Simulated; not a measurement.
# A defect in a wire: (2,2) C nanotube, H placed on top of one C

What does the defect do to the conductance?

Method: DFT PBE, plane waves, PAW; relaxation of a wire's period, in the first sound run; inputs show where later runs differ.

Most raw output is cut from this account.

## 1. The structure

The cell holds 8 atoms: 8 C. Its edges and angles: a = 9.512 Å, b = 9.512 Å, c = 2.460 Å, α = 90.0°, β = 90.0°, γ = 90.0°. Vacuum lies along a and b. The structure's axis is c.

## 2. The relaxed wire

Band widths follow the bond lengths, so the wire is relaxed first. The atoms and the third cell vector are free; the box across stays fixed as vacuum. A Fermi-Dirac smearing is set since the result may be a metal. The pressure printed is a third of the stress's trace over the whole box, vacuum included; only the stress along the axis is relaxed.

Input file input.yaml:

```yaml
crystal:
  lattice:
    - [9.512, 0.0, 0.0]
    - [0.0, 9.512, 0.0]
    - [0.0, 0.0, 2.4595121467]
  atoms:
    - { symbol: C, position: [0.571278403, 0.623457807, 0.0] }
    - { symbol: C, position: [0.642556795, 0.500000012, 0.0] }
    - { symbol: C, position: [0.376542217, 0.571278403, 0.5] }
    - { symbol: C, position: [0.500000012, 0.642556795, 0.5] }
    - { symbol: C, position: [0.500000012, 0.35744323, 0.5] }
    - { symbol: C, position: [0.623457807, 0.428721621, 0.5] }
    - { symbol: C, position: [0.35744323, 0.500000012, 0.0] }
    - { symbol: C, position: [0.428721621, 0.376542217, 0.0] }
kpoints:
  mp_grid: { grid: [1, 1, 33] }
scf:
  occupations: { method: fermi_dirac, width: 0.05 }
hamiltonian:
  xc: pbe
relax:
  cell: { fix: [a, b, alpha, beta, gamma] }
  max_steps: 60
```

Command:

```
dft run input.yaml --threads 8 --pin off --max-ram 16384MiB --backend cpu --events-out ev --progress --plain --runs-dir out
```

The job ended after 27 s (8 threads of Arm Neoverse V1, shared host; peak memory 0.67 GiB).

Relaxation path (22 of 32):

```
step  energy less that of the first step (eV)  largest force component (eV/Å)  pressure (GPa)  volume (Å³)
   1                                   0.0000                          2.1842           11.26       222.53
   2                                  -0.8285                          0.8440            4.15       228.28
   4                                  -0.9964                          0.1179           -0.14       232.73
   5                                  -0.9963                          0.0970           -0.10       234.06
   7                                  -0.9994                          0.0229            0.01       233.32
   8                                  -1.0000                          0.0106           -0.03       233.34
  10                                  -1.0008                          0.0350            0.09       233.18
  11                                  -1.0002                          0.1173           -0.47       233.32
  13                                  -1.0021                          0.0408           -0.18       233.45
  14                                  -1.0022                          0.0794           -0.32       233.44
  16                                  -1.0036                          0.0049           -0.03       233.36
  17                                  -1.0045                          0.0461           -0.18       233.32
  19                                  -1.0052                          0.0388            0.02       233.40
  20                                  -1.0058                          0.0540           -0.24       233.34
  22                                  -1.0063                          0.0143           -0.07       233.36
  23                                  -1.0049                          0.0990           -0.45       233.35
  25                                  -1.0065                          0.0597           -0.25       233.32
  26                                  -1.0068                          0.0046           -0.05       233.33
  28                                  -1.0071                          0.0088           -0.03       233.28
 29*                                  -1.0247                          0.0038            0.09       233.28
  31                                  -1.0246                          0.0008            0.00       233.65
 32*                                  -1.0249                          0.0007            0.00       233.65
```

Relaxation steps marked * repeat the geometry before them on a plane-wave basis chosen anew for their cell, so energy and pressure can jump there. Other such steps can lie between the rows shown. Relaxation steps 9, 11, 23, 25 were tried and not accepted.

The run keeps the 8 symmetry operations that it works with, so distortions that break them were not tested.

```
cell as run  before  after  change
      c (Å)   2.460  2.582  +5.0 %
```

The atoms that moved most (Å, along periodic axes as changes of fractional coordinates times the final cell, across vacuum about the mean position):

```
atom      dx      dy     dz  length
  C3   0.350   0.463  0.000   0.581
  C1   0.463  -0.350  0.000   0.581
  C8  -0.463   0.350  0.000   0.581
  C6  -0.350  -0.463  0.000   0.581
  C4   0.552  -0.059  0.000   0.555
  C7   0.059   0.552  0.000   0.555
  C2  -0.059  -0.552  0.000   0.555
  C5  -0.552   0.059  0.000   0.555
```

The relaxed structure:

```cif
data_structure
_symmetry_space_group_name_H-M 'P 1'
_symmetry_Int_Tables_number 1
_cell_length_a 9.5120
_cell_length_b 9.5120
_cell_length_c 2.5824
_cell_angle_alpha 90.000
_cell_angle_beta 90.000
_cell_angle_gamma 90.000
_cell_volume 233.65
loop_
_atom_site_label
_atom_site_type_symbol
_atom_site_fract_x
_atom_site_fract_y
_atom_site_fract_z
_atom_site_occupancy
C1 C 0.62000 0.58669 0.00000 1
C2 C 0.63634 0.44200 0.00000 1
C3 C 0.41331 0.62000 0.50000 1
C4 C 0.55800 0.63634 0.50000 1
C5 C 0.44200 0.36366 0.50000 1
C6 C 0.58669 0.38000 0.50000 1
C7 C 0.36366 0.55800 0.00000 1
C8 C 0.38000 0.41331 0.00000 1
```

This step gave:

```
energy at zero smearing    : -1998.9428 eV
cell length along the wire : 2.582 Å
```

The cell's length comes to 2.582 Å with spin left out.

## 3. The perfect wire

This step: DFT PBE, plane waves, PAW; channels and complex bands of a perfect wire.

At the relaxed period the Bloch states of the perfect wire are found at each energy: those that move forward count the open channels, and those that decay describe how a disturbance dies away inside the wire itself. An energy step of 0.05 eV is too coarse for the program's thermal average, and saves time.

Input file input.yaml:

```yaml
crystal:
  lattice:
    - [9.512, 0.0, 0.0]
    - [0.0, 9.512, 0.0]
    - [0.0, 0.0, 2.582402732]
  atoms:
    - { symbol: C, position: [0.620001145, 0.586690418, 0.0] }
    - { symbol: C, position: [0.636341847, 0.442004633, 0.0] }
    - { symbol: C, position: [0.413309582, 0.620001145, 0.5] }
    - { symbol: C, position: [0.557995367, 0.636341847, 0.5] }
    - { symbol: C, position: [0.442004633, 0.363658153, 0.5] }
    - { symbol: C, position: [0.586690418, 0.379998855, 0.5] }
    - { symbol: C, position: [0.363658153, 0.557995367, 0.0] }
    - { symbol: C, position: [0.379998855, 0.413309582, 0.0] }
kpoints:
  mp_grid: { grid: [1, 1, 31] }
scf:
  occupations: { method: fermi_dirac, width: 0.05 }
hamiltonian:
  xc: pbe
output:
  transmission:
    e_range: [-1.5, 1.5]
    de: 0.05
    kmesh: [1, 1]
    reduced_basis: true
    leads: [[0, 0]]
basis:
  ecutwfc: "340 eV"
```

Wall time 79 s (8 threads); peak memory 4.4 GiB.

This step gave:

```yaml
energy_at_zero_smearing: -1998.6574 eV
channels_at_the_energy_nearest_the_fermi_level_one_spin: 2
band_gap: 0 eV
```

The open channels of the lead, one spin by energy, zero at the Fermi level:

```
energy (eV)  open channels of the lead, one spin
      -1.50                                    1
      -1.35                                    1
      -1.20                                    1
      -1.05                                    1
      -0.95                                    1
      -0.80                                    1
      -0.65                                    1
      -0.50                                    1
      -0.35                                    1
      -0.20                                    2
      -0.05                                    2
       0.00                                    2
       0.05                                    2
       0.20                                    2
       0.35                                    2
       0.50                                    2
       0.65                                    2
       0.80                                    3
       0.95                                    3
       1.05                                    3
       1.20                                    3
       1.35                                    3
       1.50                                    3
```

The slowest values at each energy, most degenerate partners merged, listed up to 1.5 1/Å. Table of Im kz of the slowest decaying states by energy, zero at the Fermi level:

```
energy (eV)  decay 1 (Å⁻¹)  decay 2 (Å⁻¹)  decay 3 (Å⁻¹)  decay 4 (Å⁻¹)
      -1.50          0.184          0.285          0.306          0.411
      -1.40          0.200          0.296          0.299          0.413
      -1.25          0.216          0.288          0.310          0.415
      -1.15          0.222          0.279          0.319          0.416
      -1.00          0.225          0.263          0.331          0.417
      -0.90          0.224          0.251          0.339          0.418
      -0.80          0.220          0.236          0.346          0.419
      -0.65          0.208          0.208          0.356          0.419
      -0.55          0.182          0.197          0.362          0.419
      -0.40          0.123          0.174          0.370          0.419
      -0.30          0.154          0.376          0.419          0.672
      -0.20          0.127          0.381          0.419          0.640
      -0.05         0.0558          0.388          0.418          0.588
       0.00         0.0654          0.390          0.418          0.569
       0.05          0.109          0.392          0.417          0.550
       0.20          0.181          0.398          0.416          0.486
       0.30          0.214          0.401          0.415          0.438
       0.40          0.241          0.383          0.404          0.413
       0.55          0.275          0.278          0.409          0.411
       0.65          0.173          0.295          0.409          0.411
       0.80          0.323          0.406          0.414          0.692
       0.90          0.339          0.404          0.415          0.692
       1.00          0.355          0.401          0.401          0.415
       1.15          0.378          0.397          0.413          0.644
       1.25          0.392          0.394          0.409          0.606
       1.40          0.389          0.393          0.413          0.548
       1.50          0.367          0.385          0.426          0.514
```

At the computed energy nearest the Fermi level there are 2 channels a spin.

## 4. Relaxing the junction

This step: DFT PBE, plane waves, PAW; relaxation of a junction in a wire, ends held.

System of this step: (2,2) C nanotube, H placed on top of one C. The cell holds 73 atoms: 72 C and 1 H. Cell: a = 9.512 Å, b = 9.512 Å, c = 23.242 Å, α = 90.0°, β = 90.0°, γ = 90.0°. Regions: held atoms, 48 atoms (48 C); free atoms, 25 atoms (24 C and 1 H). Vacuum lies along a and b. The structure's axis is c.

25 atoms at the defect are free to relax, while 48 stay where the perfect wire has them, so that the ends still repeat as a lead. The cutoff is set under the files' recommended one to save time.

Input file input.yaml:

```yaml
crystal:
  lattice:
    - [9.512, 0.0, 0.0]
    - [0.0, 9.512, 0.0]
    - [0.0, 0.0, 23.241624588]
  atoms:
    - { symbol: C, position: [0.620001145, 0.586690418, 0.0] }
    - { symbol: C, position: [0.636341847, 0.442004633, 0.0] }
    - { symbol: C, position: [0.413309582, 0.620001145, 0.055555556] }
    - { symbol: C, position: [0.557995367, 0.636341847, 0.055555556] }
    - { symbol: C, position: [0.442004633, 0.363658153, 0.055555556] }
    - { symbol: C, position: [0.586690418, 0.379998855, 0.055555556] }
    - { symbol: C, position: [0.363658153, 0.557995367, 0.0] }
    - { symbol: C, position: [0.379998855, 0.413309582, 0.0] }
[... 61 atom lines left out ...]
    - { symbol: C, position: [0.586690418, 0.379998855, 0.944444444] }
    - { symbol: C, position: [0.363658153, 0.557995367, 0.888888889] }
    - { symbol: C, position: [0.379998855, 0.413309582, 0.888888889] }
    - { symbol: H, position: [0.676245891, 0.68410917, 0.444444444], spin: 0.4 }
magnetization:
  spin_polarized: true
kpoints:
  mp_grid: { grid: [1, 1, 1] }
scf:
  occupations: { method: fermi_dirac, width: 0.1 }
hamiltonian:
  xc: pbe
relax:
  constraints:
    - { sites: [0, 1, 2, 3, 4, 5, 6, 7, 8, 9, 10, 11, 12, 13, 14, 15, 16, 17, 18, 19, 20, 21, 22, 23, 48, 49, 50, 51, 52, 53, 54, 55, 56, 57, 58, 59, 60, 61, 62, 63, 64, 65, 66, 67, 68, 69, 70, 71] }
  f_tol: 0.07
  max_steps: 30
basis:
  ecutwfc: "340 eV"
```

Run time: 82 s. Hardware: 8 threads; peak memory 2.1 GiB; 10 min of CPU time.

The steps of the relaxation:

```
step  energy less that of the first step (eV)  largest force component (eV/Å)
   1                                   0.0000                          5.1799
   2                                  -1.2483                          4.5867
   3                                  -2.0963                          1.8550
   4                                  -2.3992                          0.6884
   5                                  -2.4753                          0.6773
   6                                  -2.4719                          0.3597
   7                                  -2.4957                          0.0594
```

Relaxation step 6 was tried and not accepted.

The atoms that moved most (Å):

```
atom      dx      dy      dz  length
 H73   0.704  -0.303  -0.008   0.766
 C33   0.237   0.172  -0.006   0.293
 C40  -0.102  -0.042  -0.006   0.111
 C34   0.036  -0.078  -0.006   0.087
 C37  -0.065  -0.024  -0.029   0.075
 C29  -0.064  -0.024   0.017   0.070
 C38  -0.026   0.014  -0.052   0.060
 C30  -0.025   0.012   0.039   0.048
```

This step gave:

* energy at zero smearing: -18005.1481 eV

The largest force component on a free atom ends at 0.059 eV/Å, under the limit of 0.07. H ends nearest to C at 1.10 Å.

(Continued in part 2 of 2.)

[Logs are printed without paths, hosts, clocks, repeated set-up lines and the standing remarks that a program may print on its own settings, such as how far it seeks lower states.]

[Hosts, paths, dates, database ids (printed as entryN), source tags and the programs' standing remarks are cut or masked in the printed files.]
